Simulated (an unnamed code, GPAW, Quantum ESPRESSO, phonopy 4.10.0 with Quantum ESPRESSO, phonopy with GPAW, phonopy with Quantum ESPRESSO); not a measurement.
## NaSrH3 (Pm-3m): converging finite-displacement phonons

Aim: how the phonons of NaSrH3 (Pm-3m) from displaced cells move with one setting, and at what cost.

Method: DFT LDA, plane waves, GBRV ultrasoft pseudopotentials (first level), in Quantum ESPRESSO 7.5.

The structure was built from a prototype and need not be the compound's stable phase.

## 1. The starting structure

The structure is cubic, space group Pm-3m (No. 221). The conventional cell has a = 4.959 Å, b = 4.959 Å, c = 4.959 Å, α = 90.00°, β = 90.00°, γ = 90.00°. Nearest to Na lie 12 H at 3.51 Å. Sr has 6 H at 2.48 Å nearest. Nearest to H lie 2 Sr at 2.48 Å. Farther neighbours are not listed.

## 2. A first look

A cheap run with smearing and empty bands tells whether the crystal has a gap, which sets the smearing width and the k meshes later on.

This step: DFT LDA, scalar-relativistic, plane waves, PAW; PAW set soft_1 (unnamed code).

The input, input.yaml:

```yaml
crystal:
  lattice:
    - [4.9588, 0.0, 0.0]
    - [0.0, 4.9588, 0.0]
    - [0.0, 0.0, 4.9588]
  atoms:
    - { symbol: Na, position: [0.0, 0.0, 0.0] }
    - { symbol: Sr, position: [0.5, 0.5, 0.5] }
    - { symbol: H, position: [0.5, 0.5, 0.0] }
    - { symbol: H, position: [0.5, 0.0, 0.5] }
    - { symbol: H, position: [0.0, 0.5, 0.5] }
kpoints:
  mp_grid: { grid: [4, 4, 4] }
hamiltonian:
  xc: lda
  pseudopotentials: { kind: paw, paw: { folder: soft_1 }, xc_functional: pbe }
scf:
  occupations: { method: gaussian, width: 0.1 }
output:
  forces: true
  stress: true
  eigenvalues: true
```

Run with:

```sh
$ dft run input.yaml --threads 4 --pin off --max-ram 9216MiB --backend cpu --events-out ev --progress --plain --runs-dir out
```

Numbers of over 12 decimals in the logs are rounded to 6 here.

What it wrote:

```text
Engine: dft, aarch64-unknown-linux-gnu
Pseudopotentials: kind: paw
Pseudopotential: Na, paw, valence charge 9, recommended cutoff 420 eV (normal), soft_1/Na.paw
Pseudopotential: Sr, paw, valence charge 10, recommended cutoff 420 eV (normal), soft_1/Sr.paw
Pseudopotential: H, paw, valence charge 1, recommended cutoff 420 eV (normal), soft_1/H.paw
Functional definition: SPW92
  exchange = slater_x
  correlation = pw_c
Crystal: 5 atoms, lattice volume = 121.935 Å³
Basis set: ecut = 420 eV, 2373 PW (Γ)
Bands: 16, of which v1, the nominal top of the filled ones, is band 11 counted from 1 (10 counted from 0)
Symmetry: 48 space group operations
Space group: Pm-3m (ITA 221), of the structure as read, at distance tolerance 5.0e-5 Å
k-points: 10 of 64
Non-local potential: Na, projectors of the file, l = 0: 3, l = 1: 2, l = 2: 1
Non-local potential: Sr, projectors of the file, l = 0: 3, l = 1: 2, l = 2: 2
[...]
Σ components = -4958.173790   (vs F -4958.173790, Δ=0.00e0)
--- Forces (eV/Å), atoms counted from 1 ---
  atom   1  Na    -0.00000000     0.00000000    -0.00000000
  atom   2  Sr    -0.00000000     0.00000000     0.00000000
  atom   3  H      0.00000000     0.00000000    -0.00000000
  atom   4  H      0.00000000    -0.00000000    -0.00000000
  atom   5  H      0.00000000     0.00000000    -0.00000000
  max |Σ_I F_I| component: 5.09e-31 eV/Å
--- Stress (GPa, compression-positive) ---
       -3.639485       0.000000      -0.000000
        0.000000      -3.639485       0.000000
        0.000000       0.000000      -3.639485
  P = ⅓ Tr σ = -3.6395 GPa (-36.395 kbar)
--- Band table (eV; the first three rows and the last of 10) ---
  k-point 0: bands = [... 7 lower, -15.3971, -2.6579, -0.5597, -0.5597, 4.6508, 5.4208, 5.4208, 5.4208]
  k-point 1: bands = [... 7 lower, -15.3961, -2.3218, -0.5540, -0.5046, 3.6988, 4.9689, 4.9689, 6.1880]
  k-point 2: bands = [... 7 lower, -15.3950, -1.8390, -0.7510, -0.4469, 3.5932, 4.6886, 4.6886, 5.7355]
  k-point 9: bands = [... 7 lower, -15.4398, -0.0412, -0.0412, -0.0412, 2.8294, 2.8294, 2.8294, 4.0850]
[key lines of the parts left out:]
SCF converged after 8 iterations
Free energy (F): -4958.173790 eV
Fermi energy:    0.903845 eV
```

Wall time 1.1 s (4 threads of Arm Neoverse V1, shared host); peak memory 0.31 GiB; 2.4 s of CPU time.

Worked out from the results:

- pressure: -3.639 GPa
- gap on the k-mesh: 1.890 eV
- volume per atom: 24.39 Å³

A gap of 1.9 eV opens on this mesh, so the crystal is taken as an insulator; the start stands at -3.6 GPa.

## 3. The level's own cell, Quantum ESPRESSO LDA

A level has its own equilibrium cell, which is sought here; levels that aren't relaxed below take the first one's cell. Plane waves with GBRV ultrasoft potentials: the basis doesn't move with the atoms and converges with the cutoff.

This step: DFT LDA, plane waves, GBRV ultrasoft pseudopotentials (Quantum ESPRESSO 7.5).

The input, relax.py:

```python
import os
import numpy as np
from ase.io import read, write
from ase.calculators.espresso import Espresso, EspressoProfile
from ase.constraints import FixSymmetry
from ase.optimize import BFGS
from ase.filters import FrechetCellFilter

def calculator(label):
    return Espresso(profile=EspressoProfile(command='mpirun -n 4 pw.x -nk 4', pseudo_dir=os.path.abspath('pseudo')), directory=label,
                    pseudopotentials={'Na': 'Na.upf', 'Sr': 'Sr.upf', 'H': 'H.upf'}, kpts=(6, 6, 6),
                    input_data=dict(ecutwfc=61.0, ecutrho=366.0, occupations='smearing', smearing='gaussian', degauss=0.002, conv_thr=1e-10,
                                    mixing_beta=0.7, electron_maxstep=200, tprnfor=True, tstress=True, disk_io='none'))

atoms = read('POSCAR')
atoms.set_constraint(FixSymmetry(atoms, symprec=1e-3))
atoms.calc = calculator('relax')
opt = BFGS(FrechetCellFilter(atoms), trajectory='relax.traj')
if not opt.run(fmax=0.002, steps=80):
    raise RuntimeError('relaxation not converged')
print('cell', atoms.cell.cellpar().round(4), 'volume per atom', round(atoms.get_volume() / len(atoms), 4))
```

The input, POSCAR:

```
Na Sr H 
 1.0000000000000000
     4.9588000000000001    0.0000000000000000    0.0000000000000000
     0.0000000000000000    4.9588000000000001    0.0000000000000000
     0.0000000000000000    0.0000000000000000    4.9588000000000001
 Na  Sr  H  
   1   1   3
Direct
  0.0000000000000000  0.0000000000000000  0.0000000000000000
  0.5000000000000000  0.5000000000000000  0.5000000000000000
  0.5000000000000000  0.5000000000000000  0.0000000000000000
  0.5000000000000000  0.0000000000000000  0.5000000000000000
  0.0000000000000000  0.5000000000000000  0.5000000000000000
```

Run with:

```sh
$ python relax.py
```

What it wrote:

```text
[clock times left out]
Step          Energy          fmax
BFGS:    0    -2296.809803        0.555592
BFGS:    1    -2296.822909        0.546579
BFGS:    2    -2297.076169        0.291670
BFGS:    3    -2297.158823        0.023928
BFGS:    4    -2297.159458        0.002424
BFGS:    5    -2297.159461        0.000035
cell [ 4.5829  4.5829  4.5829 90.     90.     90.    ] volume per atom 19.2508
```

The steps of the relaxation:

```
step  energy less that of the first step (eV)  volume (Å³)
   1                                   0.0000       121.94
   2                                  -0.0131       121.36
   3                                  -0.2664       107.63
   4                                  -0.3490        95.46
   5                                  -0.3497        96.33
   6                                  -0.3497        96.25
```

```
conventional cell, symmetrised  before  after   change
                         a (Å)   4.959  4.583   -7.6 %
                         b (Å)   4.959  4.583   -7.6 %
                         c (Å)   4.959  4.583   -7.6 %
              volume (Å³/atom)   24.39  19.25  -21.1 %
```

Final coordinates:

```
Na Sr H
1.0
     4.58289    0.00000    0.00000
     0.00000    4.58289    0.00000
     0.00000    0.00000    4.58289
Na Sr H
1 1 3
Direct
  0.00000 0.00000 0.00000
  0.50000 0.50000 0.50000
  0.50000 0.50000 0.00000
  0.50000 0.00000 0.50000
  0.00000 0.50000 0.50000
```

Numbers from this step:

| Item | Value |
| --- | --- |
| volume per atom | 19.25 Å³ |

The cutoff is raised for this step, since the stress converges more slowly than the forces and a low one would shrink the cell.

## 4. Forces on displaced atoms, Quantum ESPRESSO LDA (own cell)

At the zone centre all cells move alike, so single atoms of the unit cell are moved, by 0.02 Å along the few directions that symmetry leaves unlike. A plane-wave run of another program serves as the yardstick of the series.

The input, forces.py:

```python
import os
import numpy as np
from ase.io import read, write
from ase.calculators.espresso import Espresso, EspressoProfile
from glob import glob

def calculator(label):
    return Espresso(profile=EspressoProfile(command='mpirun -n 4 pw.x -nk 4', pseudo_dir=os.path.abspath('pseudo')), directory=label,
                    pseudopotentials={'Na': 'Na.upf', 'Sr': 'Sr.upf', 'H': 'H.upf'}, kpts=(6, 6, 6),
                    input_data=dict(ecutwfc=45.0, ecutrho=270.0, occupations='smearing', smearing='gaussian', degauss=0.002, conv_thr=1e-10,
                                    mixing_beta=0.7, electron_maxstep=200, tprnfor=True, tstress=False, disk_io='none'))

forces = []
for name in sorted(glob('POSCAR-*')):
    atoms = read(name, format='vasp')
    atoms.calc = calculator(name.replace('POSCAR', 'disp'))
    forces.append(atoms.get_forces())
    print(name, 'energy', round(atoms.get_potential_energy(), 6), 'eV  largest force', round(float(abs(forces[-1]).max()), 5), 'eV/A', flush=True)
np.save('forces.npy', np.array(forces))
```

The input, POSCAR:

```
Na Sr H 
 1.0000000000000000
     4.5828917999999979    0.0000000000000000    0.0000000000000000
     0.0000000000000000    4.5828917999999979    0.0000000000000000
     0.0000000000000000    0.0000000000000000    4.5828917999999979
 Na  Sr  H  
   1   1   3
Direct
  0.0000000000000000  0.0000000000000000  0.0000000000000000
  0.4999999999999999  0.4999999999999999  0.4999999999999999
  0.4999999999999999  0.4999999999999999  0.0000000000000000
  0.4999999999999999  0.0000000000000000  0.4999999999999999
  0.0000000000000000  0.4999999999999999  0.4999999999999999
```

The input, displace.py:

```python
import phonopy
from phonopy.interface.calculator import read_crystal_structure, write_supercells_with_displacements

cell, info = read_crystal_structure('POSCAR', interface_mode='vasp')
ph = phonopy.Phonopy(cell, supercell_matrix=[1, 1, 1], primitive_matrix='P')
ph.generate_displacements(distance=0.02)
write_supercells_with_displacements('vasp', ph.supercell, ph.supercells_with_displacements)
ph.save('phonopy_disp.yaml')
print(len(ph.supercells_with_displacements), 'displaced supercells of', len(ph.supercell), 'atoms')
```

Run with:

```sh
$ python displace.py
$ python forces.py
```

What it wrote:

```text
POSCAR-001 energy -2297.157378 eV  largest force 0.01685 eV/A
POSCAR-002 energy -2297.15598 eV  largest force 0.13804 eV/A
POSCAR-003 energy -2297.156764 eV  largest force 0.08633 eV/A
```

The largest force components lie between 0.017 and 0.14 eV/Å. The forces are taken at 45 Ry, well under the cutoff of the relaxation, so they carry a larger basis error.

## 5. From forces to phonons, Quantum ESPRESSO LDA (own cell)

Forces over shifts give the constants, symmetry fills in the rest, and the drift of the forces is removed so that the acoustic modes vanish at Γ.

The input, phonons.py:

```python
import numpy as np
import phonopy

ph = phonopy.load('phonopy_disp.yaml', produce_fc=False, is_nac=False)
f = np.load('forces.npy')
ph.forces = f - f.mean(axis=1, keepdims=True)
ph.produce_force_constants()
ph.symmetrize_force_constants()
ph.run_qpoints([[0, 0, 0]])
print('THz', np.round(ph.qpoints.frequencies[0], 3))
ph.set_irreps([0, 0, 0], degeneracy_tolerance=0.05)
ph.show_irreps()
```

Run with:

```sh
$ python phonons.py
```

What it wrote:

```text
THz [-11.612 -11.612 -11.612  -9.561  -9.561  -9.561  -0.     -0.      0.
   5.079   5.079   5.079  38.688  38.688  38.688]

-------------------------------
  Irreducible representations
-------------------------------
q-point: [0. 0. 0.]
Point group: m-3m
Point group at q-point: m-3m

Original rotation matrices:

     1         2         3         4         5         6
 --------  --------  --------  --------  --------  --------
  1  0  0  -1  0  0   0 -1  0   0  1  0  -1  0  0   1  0  0
  0  1  0   0 -1  0   1  0  0  -1  0  0   0 -1  0   0  1  0
  0  0  1   0  0 -1   0  0  1   0  0 -1   0  0  1   0  0 -1

     7         8         9        10        11        12
 --------  --------  --------  --------  --------  --------
  0  1  0   0 -1  0   1  0  0  -1  0  0   0 -1  0   0  1  0
 -1  0  0   1  0  0   0 -1  0   0  1  0  -1  0  0   1  0  0
  0  0  1   0  0 -1   0  0 -1   0  0  1   0  0 -1   0  0  1

    13        14        15        16        17        18
 --------  --------  --------  --------  --------  --------
 -1  0  0   1  0  0   0  1  0   0 -1  0   0  0  1   0  0 -1
  0  1  0   0 -1  0   1  0  0  -1  0  0   1  0  0  -1  0  0
  0  0 -1   0  0  1   0  0 -1   0  0  1   0  1  0   0 -1  0

    19        20        21        22        23        24
 --------  --------  --------  --------  --------  --------
  0  0  1   0  0 -1   0  0  1   0  0 -1   0  0  1   0  0 -1
  0 -1  0   0  1  0  -1  0  0   1  0  0   0  1  0   0 -1  0
  1  0  0  -1  0  0   0 -1  0   0  1  0  -1  0  0   1  0  0

    25        26        27        28        29        30
 --------  --------  --------  --------  --------  --------
  0  0 -1   0  0  1   0  0 -1   0  0  1   0  0 -1   0  0  1
  1  0  0  -1  0  0   0 -1  0   0  1  0  -1  0  0   1  0  0
  0 -1  0   0  1  0  -1  0  0   1  0  0   0  1  0   0 -1  0

    31        32        33        34        35        36
 --------  --------  --------  --------  --------  --------
  0  0 -1   0  0  1   0  1  0   0 -1  0   1  0  0  -1  0  0
[...]
37        38        39        40        41        42
 --------  --------  --------  --------  --------  --------
[...]
43        44        45        46        47        48
 --------  --------  --------  --------  --------  --------
[...]
Transformation matrix:

 1.000  0.000  0.000
 0.000  1.000  0.000
 0.000  0.000  1.000

Rotation matrices after transformation matrix:

     E         i        C4        S4       C4^2       sgh
 --------  --------  --------  --------  --------  --------
[...]
C4        S4       C4^2       sgh       C2        sgd
 --------  --------  --------  --------  --------  --------
[...]
C4^2       sgh       C2        sgd       C3        S6
 --------  --------  --------  --------  --------  --------
[...]
C2        sgd       C3        S6        C4        S4
 --------  --------  --------  --------  --------  --------
[...]
C3        S6        C2        sgd       C3        S6
 --------  --------  --------  --------  --------  --------
[...]
C4        S4        C3        S6        C4        S4
 --------  --------  --------  --------  --------  --------
[...]
0  1  0   0 -1  0   0  0  1   0  0 -1   0  0  1   0  0 -1
  1  0  0  -1  0  0   1  0  0  -1  0  0   0 -1  0   0  1  0

    C3        S6        C2        sgd       C3        S6
 --------  --------  --------  --------  --------  --------
  0 -1  0   0  1  0  -1  0  0   1  0  0   0 -1  0   0  1  0
  0  0  1   0  0 -1   0  0  1   0  0 -1   0  0 -1   0  0  1
 -1  0  0   1  0  0   0  1  0   0 -1  0   1  0  0  -1  0  0

    C2        sgd       C3        S6        C4        S4
 --------  --------  --------  --------  --------  --------
 -1  0  0   1  0  0   0  1  0   0 -1  0   1  0  0  -1  0  0
  0  0 -1   0  0  1   0  0 -1   0  0  1   0  0 -1   0  0  1
  0 -1  0   0  1  0  -1  0  0   1  0  0   0  1  0   0 -1  0

Character table:

  1 ( -11.612): T2u
    ( 3,   0.0) ( 3, 180.0) ( 1, 180.0) ( 1,   0.0) ( 1, 180.0) ( 1,   0.0)
    ( 1, 180.0) ( 1,   0.0) ( 1, 180.0) ( 1,   0.0) ( 1,   0.0) ( 1, 180.0)
    ( 1, 180.0) ( 1,   0.0) ( 1,   0.0) ( 1, 180.0) ( 0,   0.0) ( 0,   0.0)
    ( 1,   0.0) ( 1, 180.0) ( 0,   0.0) ( 0,   0.0) ( 1, 180.0) ( 1,   0.0)
    ( 0,   0.0) ( 0,   0.0) ( 1,   0.0) ( 1, 180.0) ( 0,   0.0) ( 0,   0.0)
    ( 1, 180.0) ( 1,   0.0) ( 0,   0.0) ( 0,   0.0) ( 1, 180.0) ( 1,   0.0)
    ( 0,   0.0) ( 0,   0.0) ( 1,   0.0) ( 1, 180.0) ( 0,   0.0) ( 0,   0.0)
    ( 1,   0.0) ( 1, 180.0) ( 0,   0.0) ( 0,   0.0) ( 1, 180.0) ( 1,   0.0)

  4 (  -9.561): T1u
    ( 3,   0.0) ( 3, 180.0) ( 1,   0.0) ( 1, 180.0) ( 1, 180.0) ( 1,   0.0)
    ( 1,   0.0) ( 1, 180.0) ( 1, 180.0) ( 1,   0.0) ( 1, 180.0) ( 1,   0.0)
    ( 1, 180.0) ( 1,   0.0) ( 1, 180.0) ( 1,   0.0) ( 0,   0.0) ( 0,   0.0)
    ( 1, 180.0) ( 1,   0.0) ( 0,   0.0) ( 0,   0.0) ( 1,   0.0) ( 1, 180.0)
    ( 0,   0.0) ( 0,   0.0) ( 1, 180.0) ( 1,   0.0) ( 0,   0.0) ( 0,   0.0)
    ( 1,   0.0) ( 1, 180.0) ( 0,   0.0) ( 0,   0.0) ( 1,   0.0) ( 1, 180.0)
    ( 0,   0.0) ( 0,   0.0) ( 1, 180.0) ( 1,   0.0) ( 0,   0.0) ( 0,   0.0)
    ( 1, 180.0) ( 1,   0.0) ( 0,   0.0) ( 0,   0.0) ( 1,   0.0) ( 1, 180.0)

  7 (  -0.000): T1u
[...]
10 (   5.079): T1u
[...]
13 (  38.688): T1u
    ( 3,   0.0) ( 3, 180.0) ( 1,   0.0) ( 1, 180.0) ( 1, 180.0) ( 1,   0.0)
    ( 1,   0.0) ( 1, 180.0) ( 1, 180.0) ( 1,   0.0) ( 1, 180.0) ( 1,   0.0)
    ( 1, 180.0) ( 1,   0.0) ( 1, 180.0) ( 1,   0.0) ( 0,   0.0) ( 0,   0.0)
    ( 1, 180.0) ( 1,   0.0) ( 0,   0.0) ( 0,   0.0) ( 1,   0.0) ( 1, 180.0)
    ( 0,   0.0) ( 0,   0.0) ( 1, 180.0) ( 1,   0.0) ( 0,   0.0) ( 0,   0.0)
    ( 1,   0.0) ( 1, 180.0) ( 0,   0.0) ( 0,   0.0) ( 1,   0.0) ( 1, 180.0)
    ( 0,   0.0) ( 0,   0.0) ( 1, 180.0) ( 1,   0.0) ( 0,   0.0) ( 0,   0.0)
    ( 1, 180.0) ( 1,   0.0) ( 0,   0.0) ( 0,   0.0) ( 1,   0.0) ( 1, 180.0)
```

Worked out from the results:

| Property | Result |
| --- | --- |
| highest optical zone-centre mode (no LO-TO term) | 1290 cm⁻¹ |
| lowest optical zone-centre mode | -387.3 cm⁻¹ |

No LO-TO term; unit eigenvectors of the mass-weighted matrix. Modes at Γ, with each element's share of the kinetic energy (negative means imaginary):

```
mode  frequency (cm⁻¹)  symmetry  Na %  Sr %  H %
   1            -387.3       T2u     0     0  100
   2            -387.3       T2u     0     0  100
   3            -387.3       T2u     0     0  100
   4            -318.9       T1u    20     1   79
   5            -318.9       T1u    20     1   79
   6            -318.9       T1u    20     1   79
   7               0.0       T1u    20    77    3
   8               0.0       T1u    20    77    3
   9               0.0       T1u    20    77    3
  10             169.4       T1u    60    21   19
  11             169.4       T1u    60    21   19
  12             169.4       T1u    60    21   19
  13            1290.5       T1u     0     1   99
  14            1290.5       T1u     0     1   99
  15            1290.5       T1u     0     1   99
```

Displacements in mode 3 (-387.3 cm⁻¹), the largest set to 1:
```
Na1  0.00  0.00  0.00
Sr2  0.00  0.00  0.00
H3   0.00  0.03  0.00
H4   0.00  0.00 -1.00
H5   0.00 -0.03  1.00
```

Displacements in mode 15 (1290.5 cm⁻¹), the largest set to 1:
```
Na1  0.00  0.00  0.00
Sr2  0.00  0.00 -0.01
H3   0.00  0.00  1.00
H4   0.00  0.05 -0.02
H5   0.00  0.00 -0.02
```

The lowest optical mode at Γ is imaginary, 387i cm⁻¹.

## 6. Displaced cells, smearing 0.1 eV

With a gap this wide the smearing should not matter, which the series tests. Plane waves don't move with the atoms and converge with the cutoff; the PAW setups add fixed atomic parts.

This step: DFT LDA, scalar-relativistic, plane waves, GPAW PAW setups (GPAW 26.7.0).

The input, forces.py:

```python
import os
import numpy as np
from ase.io import read, write
from gpaw import GPAW, PW, FermiDirac
from glob import glob
from ase.parallel import parprint, world

def calculator(label):
    return GPAW(mode=PW(650), xc='LDA', kpts={'size': (6, 6, 6), 'gamma': True}, occupations=FermiDirac(0.1),
                convergence={'forces': 1e-4, 'density': 1e-7}, maxiter=200, txt=label + '.txt')

forces = []
for name in sorted(glob('POSCAR-*')):
    atoms = read(name, format='vasp')
    atoms.calc = calculator(name.replace('POSCAR', 'disp'))
    forces.append(atoms.get_forces())
    parprint(name, 'energy', round(atoms.get_potential_energy(), 6), 'eV  largest force', round(float(abs(forces[-1]).max()), 5), 'eV/A', flush=True)
if world.rank == 0:
    np.save('forces.npy', np.array(forces))
```

POSCAR is that of step 4.

displace.py is that of step 4.

Run with:

```sh
$ python displace.py
$ mpirun -n 4 gpaw python forces.py
```

What it wrote:

```text
POSCAR-001 energy -14.612079 eV  largest force 0.01681 eV/A
POSCAR-002 energy -14.610629 eV  largest force 0.13943 eV/A
POSCAR-003 energy -14.611446 eV  largest force 0.08739 eV/A
```

The largest force components lie between 0.017 and 0.14 eV/Å.

(Continued in part 2 of 3.)

[Host names and launcher messages were left out of these logs when they were recorded.]

[Logs are printed without paths, hosts, clocks, repeated set-up lines and the standing remarks that a program may print on its own settings, such as how far it seeks lower states.]

[Hosts, paths, dates, database ids (printed as entryN), source tags and the programs' standing remarks are cut or masked in the printed files.]
